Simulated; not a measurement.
# Gaps and decay in RbMgF3/KZnF3 stacks, part 3 of 5

Wanted: band edges and complex bands along the stacking of RbMgF3/KZnF3. The crystals are RbMgF3 perovskite(001) and KZnF3 perovskite(001), on a common net of side 4.12 Å (+0.0 % and +0.0 % against typed lattice constants near PBE's). Layer spacings come from each crystal relaxed along the normal on that net, and the joins take the mean spacing. The stacks are then relaxed. The first steps treat the bulk crystals alone. LDA has lattice constants of its own, so the true strain differs.

LDA DFT, plane waves, PAW files (the session's first sound run).

So far, gap on the k-mesh (eV): step 3 (the bulk crystal and its band edges, crystal RbMgF3 perovskite(001)) 7.06; step 5 (the bulk crystal and its band edges, crystal KZnF3 perovskite(001)) 3.50.

The structure was built from a prototype and need not be the compound's stable phase.

### 6. Relaxation, stack RbMgF3 8 / KZnF3 4, atomic layers of each crystal 8×4

System of this step: RbMgF3 (8) / KZnF3 (4). The cell holds 30 atoms: 18 F, 4 Mg, 4 Rb, 2 Zn and 2 K. Cell: a = 4.120 Å, b = 4.120 Å, c = 23.336 Å, α = 90.0°, β = 90.0°, γ = 90.0°. Regions: 0: RbMgF3, 20 atoms (12 F, 4 Mg and 4 Rb); 1: KZnF3, 10 atoms (6 F, 2 Zn and 2 K). The structure's axis is c.

The stack is relaxed at a fixed cell, since the spacings at the joins were only estimated. The total length stays as laid.

Input file input.yaml:

```yaml
crystal:
  lattice:
    - [4.12, 0.0, 0.0]
    - [0.0, 4.12, 0.0]
    - [0.0, 0.0, 23.3363102564]
  atoms:
    - { symbol: F, position: [0.5, 0.0, 0.0] }
    - { symbol: F, position: [0.0, 0.5, 0.0] }
    - { symbol: Mg, position: [0.5, 0.5, 0.0] }
    - { symbol: F, position: [0.5, 0.5, 0.0834884263] }
    - { symbol: Rb, position: [0.0, 0.0, 0.0834884263] }
    - { symbol: F, position: [0.5, 0.0, 0.1669768526] }
    - { symbol: F, position: [0.0, 0.5, 0.1669768526] }
    - { symbol: Mg, position: [0.5, 0.5, 0.1669768526] }
    - { symbol: F, position: [0.5, 0.5, 0.2504652789] }
    - { symbol: Rb, position: [0.0, 0.0, 0.2504652789] }
    - { symbol: F, position: [0.5, 0.0, 0.3339537052] }
    - { symbol: F, position: [0.0, 0.5, 0.3339537052] }
    - { symbol: Mg, position: [0.5, 0.5, 0.3339537052] }
    - { symbol: F, position: [0.5, 0.5, 0.4174421315] }
    - { symbol: Rb, position: [0.0, 0.0, 0.4174421315] }
    - { symbol: F, position: [0.5, 0.0, 0.5009305578] }
    - { symbol: F, position: [0.0, 0.5, 0.5009305578] }
    - { symbol: Mg, position: [0.5, 0.5, 0.5009305578] }
    - { symbol: F, position: [0.5, 0.5, 0.5844189841] }
    - { symbol: Rb, position: [0.0, 0.0, 0.5844189841] }
    - { symbol: F, position: [0.5, 0.0, 0.6676747709] }
    - { symbol: F, position: [0.0, 0.5, 0.6676747709] }
    - { symbol: Zn, position: [0.5, 0.5, 0.6676747709] }
    - { symbol: F, position: [0.5, 0.5, 0.7506979183] }
    - { symbol: K, position: [0.0, 0.0, 0.7506979183] }
    - { symbol: F, position: [0.5, 0.0, 0.8337210657] }
    - { symbol: F, position: [0.0, 0.5, 0.8337210657] }
    - { symbol: Zn, position: [0.5, 0.5, 0.8337210657] }
    - { symbol: F, position: [0.5, 0.5, 0.9167442131] }
    - { symbol: K, position: [0.0, 0.0, 0.9167442131] }
kpoints:
  mp_grid: { grid: [6, 6, 2] }
scf:
  occupations: { method: fixed }
  max_iter: 120
hamiltonian:
  xc: lda
output:
  eigenvalues: false
  forces: true
relax:
  f_tol: 0.02
  max_steps: 40
```

Launch:

```
> dft run input.yaml --threads 8 --pin off --max-ram 20480MiB --backend cpu --events-out ev --progress --plain --runs-dir out
```

Numbers of over 12 decimals in the logs are rounded to 6 here.

What it wrote:

```text
settings of this run that can trade accuracy for cost: output.eigenvalues: false. Do not mix this run's numbers with those of runs without the same settings; the input reference describes each key
[...]
Crystal: 30 atoms, lattice volume = 396.120 Å³
Basis set: ecut = 420 eV, 7733 PW (Γ)
Bands: 152, of which v1, the nominal top of the filled ones, is band 122 counted from 1 (121 counted from 0)
Symmetry: 8 space group operations
[...]
k-points: 20 of 72
[...]
SCF iter   1: F=—  HF=-44104.850483 eV  |F-HF|=—  |Δ(HF+E_count)|=         —  Δρ=2.02e-2  dr2=1.14e0  ethr=1.77e-3  ⟨swp⟩=5.2  Hψ=9225  notcnv=0  defer=552
[...]
SCF iter   7: F=-44104.496038 eV  HF=-44104.496043 eV  |F-HF|=4.30e-6  |Δ(HF+E_count)|=   4.50e-6  Δρ=3.96e-5  dr2=3.97e-6  ethr=4.10e-9  ⟨swp⟩=4.0  Hψ=10224  notcnv=0
SCF 1 converged in 7 iterations: F = -44104.496038 eV  dr2 = 3.97e-6
[...]
relax step   1: F+E_penalty+E_count = -44104.49603827 eV  Δ(F+E_penalty+E_count) = +0.000e0 eV  max|allowed force component| = 3.115e-1 eV/Å  Δτ_max = 0.0000 Å  (7 SCF iters, dr2 threshold 1.00e-5 eV, accepted)
[...]
SCF iter   6: F=-44104.510122 eV  HF=-44104.510127 eV  |F-HF|=4.82e-6  |Δ(HF+E_count)|=   2.15e-6  Δρ=4.24e-5  dr2=4.51e-6  ethr=2.49e-9  ⟨swp⟩=4.0  Hψ=10101  notcnv=0
SCF 2 converged in 6 iterations: F = -44104.510122 eV  dr2 = 4.51e-6
relax step   2: F+E_penalty+E_count = -44104.51012189 eV  Δ(F+E_penalty+E_count) = -1.408e-2 eV  max|allowed force component| = 2.138e-1 eV/Å  Δτ_max = 0.0782 Å  (6 SCF iters, dr2 threshold 6.06e-6 eV, accepted)
SCF iter   1: F=—  HF=-44104.524912 eV  |F-HF|=—  |Δ(HF+E_count)|=         —  Δρ=1.81e-3  dr2=1.96e-2  ethr=6.05e-5  ⟨swp⟩=5.2  Hψ=5926  notcnv=0  defer=560
[...]
SCF iter   6: F=-44104.518192 eV  HF=-44104.518193 eV  |F-HF|=1.39e-6  |Δ(HF+E_count)|=   4.92e-7  Δρ=1.96e-5  dr2=9.86e-7  ethr=1.17e-9  ⟨swp⟩=4.0  Hψ=9816  notcnv=0
SCF 3 converged in 6 iterations: F = -44104.518192 eV  dr2 = 9.86e-7
relax step   3: F+E_penalty+E_count = -44104.51819168 eV  Δ(F+E_penalty+E_count) = -8.070e-3 eV  max|allowed force component| = 8.466e-2 eV/Å  Δτ_max = 0.0353 Å  (6 SCF iters, dr2 threshold 2.86e-6 eV, accepted)
[...]
relax step   4: F+E_penalty+E_count = -44104.51983930 eV  Δ(F+E_penalty+E_count) = -1.648e-3 eV  max|allowed force component| = 3.291e-2 eV/Å  Δτ_max = 0.0146 Å  (6 SCF iters, dr2 threshold 1.12e-6 eV, accepted)
SCF iter   1: F=—  HF=-44104.519449 eV  |F-HF|=—  |Δ(HF+E_count)|=         —  Δρ=1.84e-4  dr2=7.36e-5  ethr=3.12e-7  ⟨swp⟩=3.8  Hψ=5917  notcnv=0  defer=560
[...]
SCF iter   5: F=-44104.519918 eV  HF=-44104.519918 eV  |F-HF|=1.81e-8  |Δ(HF+E_count)|=   1.94e-8  Δρ=2.47e-6  dr2=1.99e-8  ethr=4.10e-11  ⟨swp⟩=4.0  Hψ=10124  notcnv=0
SCF 5 converged in 5 iterations: F = -44104.519918 eV  dr2 = 1.99e-8
relax step   5: F+E_penalty+E_count = -44104.51991827 eV  Δ(F+E_penalty+E_count) = -7.897e-5 eV  max|allowed force component| = 1.990e-3 eV/Å  Δτ_max = 0.0021 Å  (5 SCF iters, accepted)
SCF converged after 5 iterations
Free energy (F): -44104.519918 eV
[...]
Internal energy: -44104.519918 eV  (E = F + TS)
E sigma→0 (E₀):  -44104.519918 eV
Fermi energy:    4.081846 eV
[...]
--- Forces (eV/Å), atoms counted from 1 ---
  atom   1  F     -0.00000000     0.00000000     0.00066219
  atom   2  F      0.00000000     0.00000000     0.00066219
  atom   3  Mg    -0.00000000     0.00000000    -0.00100003
  atom   4  F      0.00000000     0.00000000     0.00054412
  atom   5  Rb     0.00000000     0.00000000    -0.00079146
  atom   6  F      0.00000000     0.00000000     0.00063824
  atom   7  F     -0.00000000     0.00000000     0.00063824
  atom   8  Mg     0.00000000     0.00000000    -0.00123949
  atom   9  F     -0.00000000     0.00000000     0.00058513
  atom  10  Rb     0.00000000     0.00000000    -0.00044223
  atom  11  F     -0.00000000     0.00000000     0.00010773
  atom  12  F      0.00000000     0.00000000     0.00010773
  atom  13  Mg    -0.00000000     0.00000000    -0.00050351
  atom  14  F     -0.00000000     0.00000000     0.00037627
  atom  15  Rb     0.00000000     0.00000000    -0.00055617
  atom  16  F      0.00000000     0.00000000     0.00014600
  atom  17  F     -0.00000000     0.00000000     0.00014600
  atom  18  Mg    -0.00000000     0.00000000    -0.00069318
  atom  19  F      0.00000000     0.00000000     0.00089950
  atom  20  Rb    -0.00000000     0.00000000     0.00009799
  atom  21  F     -0.00000000     0.00000000     0.00039630
  atom  22  F      0.00000000     0.00000000     0.00039630
  atom  23  Zn    -0.00000000     0.00000000    -0.00198650
  atom  24  F     -0.00000000     0.00000000     0.00133395
  atom  25  K      0.00000000     0.00000000    -0.00061385
  atom  26  F     -0.00000000     0.00000000     0.00048295
  atom  27  F      0.00000000     0.00000000     0.00048295
  atom  28  Zn     0.00000000     0.00000000    -0.00093032
  atom  29  F      0.00000000     0.00000000     0.00071019
  atom  30  K      0.00000000     0.00000000    -0.00055451
  max |Σ_I F_I| component: 1.03e-4 eV/Å
--- Relaxed structure (5 steps of the walk, 5 accepted, 0 SCFs on fresh bases) ---
  F+E_penalty+E_count = -44104.51991827 eV   max|allowed force component| = 1.990e-3 eV/Å
  atoms:
    - { symbol: F, position: [0.500000, 0.0, -0.00166956] }
    - { symbol: F, position: [0, 0.500000, -0.00166956] }
    - { symbol: Mg, position: [0.500000, 0.500000, -0.000242258] }
    - { symbol: F, position: [0.500000, 0.500000, 0.082954] }
    - { symbol: Rb, position: [0, 0.0, 0.082244] }
    - { symbol: F, position: [0.500000, 0.0, 0.166276] }
    - { symbol: F, position: [0, 0.500000, 0.166276] }
    - { symbol: Mg, position: [0.500000, 0.500000, 0.166416] }
    - { symbol: F, position: [0.500000, 0.500000, 0.249914] }
    - { symbol: Rb, position: [0, 0.0, 0.249860] }
    - { symbol: F, position: [0.500000, 0.0, 0.333477] }
    - { symbol: F, position: [0, 0.500000, 0.333477] }
    - { symbol: Mg, position: [0.500000, 0.500000, 0.333432] }
    - { symbol: F, position: [0.500000, 0.500000, 0.416951] }
    - { symbol: Rb, position: [0, 0.0, 0.417203] }
    - { symbol: F, position: [0.500000, 0.0, 0.500793] }
    - { symbol: F, position: [0, 0.500000, 0.500793] }
    - { symbol: Mg, position: [0.500000, 0.500000, 0.500330] }
    - { symbol: F, position: [0.500000, 0.500000, 0.583860] }
    - { symbol: Rb, position: [0, 0.0, 0.585995] }
    - { symbol: F, position: [0.500000, 0.0, 0.670060] }
    - { symbol: F, position: [0, 0.500000, 0.670060] }
    - { symbol: Zn, position: [0.500000, 0.500000, 0.668211] }
    - { symbol: F, position: [0.500000, 0.500000, 0.751631] }
    - { symbol: K, position: [0, 0.0, 0.752257] }
    - { symbol: F, position: [0.500000, 0.0, 0.834587] }
    - { symbol: F, position: [0, 0.500000, 0.834587] }
    - { symbol: Zn, position: [0.500000, 0.500000, 0.834825] }
    - { symbol: F, position: [0.500000, 0.500000, 0.917758] }
    - { symbol: K, position: [0, 0.0, 0.915641] }
[...]
```

Wall time 50 s (8 threads of Arm Neoverse V2, shared host); peak memory 2.5 GiB.

Step by step:

| step | energy less that of the first step (eV) | largest force component (eV/Å) |
| --- | --- | --- |
| 1 | 0.0000 | 0.3115 |
| 2 | -0.0141 | 0.2138 |
| 3 | -0.0222 | 0.0847 |
| 4 | -0.0238 | 0.0329 |
| 5 | -0.0239 | 0.0020 |

The run keeps the 8 symmetry operations that it works with, so distortions that break them were not tested.

The atoms that moved most (Å):

| atom | dx | dy | dz | length |
| --- | --- | --- | --- | --- |
| F21 | 0.000 | 0.000 | 0.056 | 0.056 |
| F22 | 0.000 | 0.000 | 0.056 | 0.056 |
| F2 | 0.000 | 0.000 | -0.039 | 0.039 |
| F1 | 0.000 | 0.000 | -0.039 | 0.039 |
| Rb20 | 0.000 | 0.000 | 0.037 | 0.037 |
| K25 | 0.000 | 0.000 | 0.036 | 0.036 |
| Rb5 | 0.000 | 0.000 | -0.029 | 0.029 |
| Zn28 | 0.000 | 0.000 | 0.026 | 0.026 |

Final coordinates:

```cif
data_structure
_symmetry_space_group_name_H-M 'P 1'
_symmetry_Int_Tables_number 1
_cell_length_a 4.1200
_cell_length_b 4.1200
_cell_length_c 23.3363
_cell_angle_alpha 90.000
_cell_angle_beta 90.000
_cell_angle_gamma 90.000
_cell_volume 396.12
loop_
_atom_site_label
_atom_site_type_symbol
_atom_site_fract_x
_atom_site_fract_y
_atom_site_fract_z
_atom_site_occupancy
F1 F 0.50000 0.00000 0.99833 1
F2 F 0.00000 0.50000 0.99833 1
Mg3 Mg 0.50000 0.50000 0.99976 1
F4 F 0.50000 0.50000 0.08295 1
Rb5 Rb 0.00000 0.00000 0.08224 1
F6 F 0.50000 0.00000 0.16628 1
F7 F 0.00000 0.50000 0.16628 1
Mg8 Mg 0.50000 0.50000 0.16642 1
F9 F 0.50000 0.50000 0.24991 1
Rb10 Rb 0.00000 0.00000 0.24986 1
F11 F 0.50000 0.00000 0.33348 1
F12 F 0.00000 0.50000 0.33348 1
Mg13 Mg 0.50000 0.50000 0.33343 1
F14 F 0.50000 0.50000 0.41695 1
Rb15 Rb 0.00000 0.00000 0.41720 1
F16 F 0.50000 0.00000 0.50079 1
F17 F 0.00000 0.50000 0.50079 1
Mg18 Mg 0.50000 0.50000 0.50033 1
F19 F 0.50000 0.50000 0.58386 1
Rb20 Rb 0.00000 0.00000 0.58599 1
F21 F 0.50000 0.00000 0.67006 1
F22 F 0.00000 0.50000 0.67006 1
Zn23 Zn 0.50000 0.50000 0.66821 1
F24 F 0.50000 0.50000 0.75163 1
K25 K 0.00000 0.00000 0.75226 1
F26 F 0.50000 0.00000 0.83459 1
F27 F 0.00000 0.50000 0.83459 1
Zn28 Zn 0.50000 0.50000 0.83482 1
F29 F 0.50000 0.50000 0.91776 1
K30 K 0.00000 0.00000 0.91564 1
```

This step gave:

| Quantity | Value |
| --- | --- |
| free energy | -44104.5199 eV |
| Fermi energy | 4.082 eV |

The largest force component on a free atom ends at 0.0020 eV/Å.

### 7. Band edges of the superlattice, atomic layers of each crystal 8×4, k-mesh 6×6×2

The band edges of this cell are searched, off the mesh as well. The next step's energy window follows from its gap.

Input file input.yaml:

```yaml
crystal:
  lattice:
    - [4.12, 0.0, 0.0]
    - [0.0, 4.12, 0.0]
    - [0.0, 0.0, 23.3363102564]
  atoms:
    - { symbol: F, position: [0.5, 0.0, -0.001669557] }
    - { symbol: F, position: [0.0, 0.5, -0.001669557] }
    - { symbol: Mg, position: [0.5, 0.5, -0.0002422577] }
    - { symbol: F, position: [0.5, 0.5, 0.082954175] }
    - { symbol: Rb, position: [0.0, 0.0, 0.0822436438] }
    - { symbol: F, position: [0.5, 0.0, 0.1662756492] }
    - { symbol: F, position: [0.0, 0.5, 0.1662756492] }
    - { symbol: Mg, position: [0.5, 0.5, 0.1664158751] }
    - { symbol: F, position: [0.5, 0.5, 0.249913519] }
    - { symbol: Rb, position: [0.0, 0.0, 0.2498596355] }
    - { symbol: F, position: [0.5, 0.0, 0.3334771362] }
    - { symbol: F, position: [0.0, 0.5, 0.3334771362] }
    - { symbol: Mg, position: [0.5, 0.5, 0.3334318098] }
    - { symbol: F, position: [0.5, 0.5, 0.4169511491] }
    - { symbol: Rb, position: [0.0, 0.0, 0.4172034161] }
    - { symbol: F, position: [0.5, 0.0, 0.5007928151] }
    - { symbol: F, position: [0.0, 0.5, 0.5007928151] }
    - { symbol: Mg, position: [0.5, 0.5, 0.5003300058] }
    - { symbol: F, position: [0.5, 0.5, 0.5838598282] }
    - { symbol: Rb, position: [0.0, 0.0, 0.5859946587] }
    - { symbol: F, position: [0.5, 0.0, 0.6700601233] }
    - { symbol: F, position: [0.0, 0.5, 0.6700601233] }
    - { symbol: Zn, position: [0.5, 0.5, 0.6682113321] }
    - { symbol: F, position: [0.5, 0.5, 0.7516307165] }
    - { symbol: K, position: [0.0, 0.0, 0.7522570333] }
    - { symbol: F, position: [0.5, 0.0, 0.8345871506] }
    - { symbol: F, position: [0.0, 0.5, 0.8345871506] }
    - { symbol: Zn, position: [0.5, 0.5, 0.8348246309] }
    - { symbol: F, position: [0.5, 0.5, 0.9177581356] }
    - { symbol: K, position: [0.0, 0.0, 0.9156408198] }
kpoints:
  mp_grid: { grid: [6, 6, 2] }
  band_path: { path: [VBM, CBM], npoints: 24 }
scf:
  occupations: { method: fixed }
  max_iter: 120
hamiltonian:
  xc: lda
output:
  eigenvalues: true
  write_potential: true
  write_density: true
  volumetric_format: npy
  elf: true
```

What it wrote:

```text
[...]
Crystal: 30 atoms, lattice volume = 396.120 Å³
Basis set: ecut = 420 eV, 7733 PW (Γ)
Bands: 152, of which v1, the nominal top of the filled ones, is band 122 counted from 1 (121 counted from 0)
Symmetry: 8 space group operations
[...]
k-points: 20 of 72
[...]
SCF iter   1: F=—  HF=-44104.874737 eV  |F-HF|=—  |Δ(HF+E_count)|=         —  Δρ=2.02e-2  dr2=1.14e0  ethr=1.77e-3  ⟨swp⟩=4.8  Hψ=9918  notcnv=0  defer=551
[...]
SCF iter   9: F=-44104.519918 eV  HF=-44104.519918 eV  |F-HF|=2.59e-8  |Δ(HF+E_count)|=   2.72e-8  Δρ=3.82e-6  dr2=3.74e-8  ethr=4.10e-11  ⟨swp⟩=14.1  Hψ=17198  notcnv=0
SCF 1 converged in 9 iterations: F = -44104.519918 eV  dr2 = 3.74e-8
[...]
SCF converged after 9 iterations
Free energy (F): -44104.519918 eV
[...]
Internal energy: -44104.519918 eV  (E = F + TS)
E sigma→0 (E₀):  -44104.519918 eV
Fermi energy:    4.082056 eV
[...]
--- Band table (eV; the first three rows and the last of 20) ---
  k-point 0: bands = [... 118 lower, 2.5323, 2.5854, 2.5854, 2.5893, 8.4281, 9.6225, 10.0702, 10.9015, ... 26 higher]
  k-point 1: bands = [... 118 lower, 2.5399, 2.5657, 2.5828, 2.5828, 8.4308, 9.5697, 10.2336, 10.6588, ... 26 higher]
  k-point 2: bands = [... 118 lower, 2.5387, 2.5692, 2.7739, 3.0823, 8.8894, 9.9878, 10.5346, 11.2447, ... 26 higher]
  k-point 19: bands = [... 118 lower, 2.8496, 3.9767, 3.9906, 4.0820, 12.1189, 12.4238, 12.5503, 12.5503, ... 26 higher]
```

It took 3.4 min on 8 threads; peak memory 4 GiB.

Numbers from this step:

| Item | Value |
| --- | --- |
| gap on the k-mesh | 4.346 eV |
| gap on path | 4.346 eV, by band count; negative where bands overlap |
| edge places on path | 0, 1.078 1/A along the path |

The electronic bands at the labelled points (eV, zero at the Fermi level (highest filled level under fixed occupations); v1 is the highest filled band, c1 the lowest empty one):

| point | v4 | v3 | v2 | v1 | c1 | c2 | c3 | c4 |
| --- | --- | --- | --- | --- | --- | --- | --- | --- |
| VBM | -1.23 | -0.11 | -0.09 | 0.00 | 8.04 | 8.34 | 8.44 | 8.44 |
| halfway | -1.22 | -1.07 | -0.96 | -0.53 | 6.06 | 6.87 | 7.70 | 8.06 |
| CBM | -1.55 | -1.50 | -1.50 | -1.49 | 4.35 | 5.54 | 5.99 | 6.82 |

Electrostatic potential energy in the ca plane at fractional y = 0.500, with atoms of F and Mg and Zn within 0.2 Å of it. With pseudopotentials it is smooth inside the atoms' cores, unlike the true potential.

Values in eV, 6 rows by 16 columns, each cell a mean:
```
 10   4 -16  10  10   1 -14  11  10   0 -13  11  11  -5  -7  11
  8   6   0   9   8   5   1   9   9   3  -1   9   9   2   1   9
-28  -9 -34  -7 -25 -13 -31 -10 -22 -17 -27 -12 -19 -21 -23 -16
-17  -5 -26  -2 -15  -8 -24  -4 -13 -12 -21  -5 -10 -16 -18  -8
 11   8   3  10  10   7   3  10  10   6   3  10  11   5   4  10
 10   1 -26  10  10  -3 -23  11  10  -5 -21  11  11 -11 -14  11
```
Columns run along c (16.0 Å, from fractional 0.24 to 0.93 of the cell; values clipped at the 3rd and 97th percentile), rows up along a (4.1 Å). Atoms in or near the plane, at fractional coordinates: F at (0.25, 0.50), F at (0.33, 0.00), Mg at (0.33, 0.50), F at (0.42, 0.50), F at (0.50, 0.00), Mg at (0.50, 0.50), F at (0.58, 0.50), F at (0.67, 0.00), Zn at (0.67, 0.50), F at (0.75, 0.50), F at (0.83, 0.00), Zn at (0.83, 0.50), F at (0.92, 0.50).

Valence density in the ca plane at fractional y = 0.500, with atoms of F and Mg and Zn within 0.2 Å of it. It is the smooth field of the valence electrons, not physical close to the nuclei.

Ten steps, logarithmic in the rise over the least value, from '0' (0 e/Å³) to '9' (26 e/Å³), each cell a mean:
```
47641000002576300000136752000002576310000146
24320000001343100000023431000001243200000023
11100011000111000110011210011100121100110001
14310234210242012432123421134311243212442113
58841367522686225764248852367632588424774237
59851478522797325774249962368632699424775248
36621356411465114653136641246421466313553125
01100122100111001221012210122211122101221001
12210000001222100000012220000000222100000012
35531000002464200000025641000001455300000135
58751000003686310000147862000002687410000147
```
Columns run along c (16.0 Å, from fractional 0.31 to 1.00 of the cell), rows up along a (4.1 Å). Atoms in or near the plane, at fractional coordinates: F at (0.00, 0.00), Mg at (0.00, 0.50), F at (0.33, 0.00), Mg at (0.33, 0.50), F at (0.42, 0.50), F at (0.50, 0.00), Mg at (0.50, 0.50), F at (0.58, 0.50), F at (0.67, 0.00), Zn at (0.67, 0.50), F at (0.75, 0.50), F at (0.83, 0.00), Zn at (0.83, 0.50), F at (0.92, 0.50).

ELF in the ca plane at fractional y = 0.500, with atoms of F and Mg and Zn within 0.2 Å of it. It is the smooth field of the valence electrons, not physical close to the nuclei.

Values, 6 rows by 16 columns, each cell a mean:
```
0.74 0.48 0.03 0.30 0.75 0.39 0.02 0.34 0.72 0.31 0.03 0.49 0.70 0.18 0.05 0.64
0.22 0.14 0.48 0.18 0.23 0.16 0.48 0.14 0.19 0.17 0.46 0.13 0.18 0.23 0.43 0.16
0.32 0.33 0.73 0.44 0.35 0.39 0.72 0.29 0.02 0.39 0.72 0.19 0.03 0.50 0.72 0.26
0.27 0.27 0.76 0.40 0.29 0.33 0.75 0.26 0.06 0.36 0.74 0.18 0.06 0.47 0.73 0.21
0.40 0.20 0.27 0.15 0.41 0.17 0.28 0.14 0.34 0.14 0.27 0.18 0.32 0.15 0.24 0.28
0.72 0.55 0.02 0.36 0.72 0.45 0.01 0.42 0.72 0.39 0.02 0.57 0.71 0.24 0.06 0.69
```
Columns run along c (16.0 Å, from fractional 0.31 to 1.00 of the cell), rows up along a (4.1 Å). Atoms in or near the plane, at fractional coordinates: F at (0.00, 0.00), Mg at (0.00, 0.50), F at (0.33, 0.00), Mg at (0.33, 0.50), F at (0.42, 0.50), F at (0.50, 0.00), Mg at (0.50, 0.50), F at (0.58, 0.50), F at (0.67, 0.00), Zn at (0.67, 0.50), F at (0.75, 0.50), F at (0.83, 0.00), Zn at (0.83, 0.50), F at (0.92, 0.50).

The searched edges give 4.35 eV, as on the mesh.

(Continued in part 4 of 5.)

[Logs are printed without paths, hosts, clocks, repeated set-up lines and the standing remarks that a program may print on its own settings, such as how far it seeks lower states.]

[Hosts, paths, dates, database ids (printed as entryN), source tags and the programs' standing remarks are cut or masked in the printed files.]
